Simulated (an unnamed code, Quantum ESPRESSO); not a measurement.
# ZrO2, fluorite type, strained in the (001) plane: the gap on the mesh at a withheld member of a series

**Set-up.** Quantum ESPRESSO 7.5, PBE, GBRV ultrasoft. The cubic cell is relaxed first; each member is held at its strain in the plane while the axis along [001] relaxes. pwcond (ikind = 0) gives the complex bands along [001] at three points across. Fixed occupations. The series steps biaxial strain in the plane.

| biaxial strain in the plane | gap on the mesh (eV) |
| --- | --- |
| -4 % | 2.876 |
| -3 % | 3.027 |
| -2 % | 3.151 |
| -1 % | 3.250 |
| 0 % | 3.325 |
| 1 % | 3.124 |
| 3 % | 2.738 |
| 4 % | 2.554 |

**Question.** What is the gap on the mesh at 2 %?

**Worked estimate.** The rows at 1 % and 3 % give a slope of (2.738 − (3.124))/(3 − (1)) = −0.193, so a straight line gives 2.931 eV. A parabola through these and the row at 0 % gives 2.928 eV.

**The withheld run.** 2.929 eV. The line misses by +0.002 and the parabola by −0.001 eV. Both misses are under 5 % of the step from the nearer row.

**Limits.** Atoms keep their symmetric sites, so polar or tilted distortions are left out; semilocal gaps and decay constants are too small; no spin-orbit coupling; three points across.

Wall times in the study that this comes from, which may hold more runs than are used here (PBE, ZrO2, 6 atoms), all on 4 MPI ranks of AMD EPYC 9R14 (Zen 4), shared host:

| program | run | k-mesh | cutoff | runs | wall time |
| --- | --- | --- | --- | --- | --- |
| Quantum ESPRESSO's pw.x | cell relaxation | 6×6×6 | 50 Ry | 9 | 27 to 44 s each |
| Quantum ESPRESSO's pw.x | SCF | 6×6×6 | 40 Ry | 9 | 7.5 to 9 s each |
| Quantum ESPRESSO's pwcond.x | complex bands | – | – | 9 | 67 to 91 s each |

Each time is that of one step. Some steps read the files of earlier runs, which need not all be listed here.
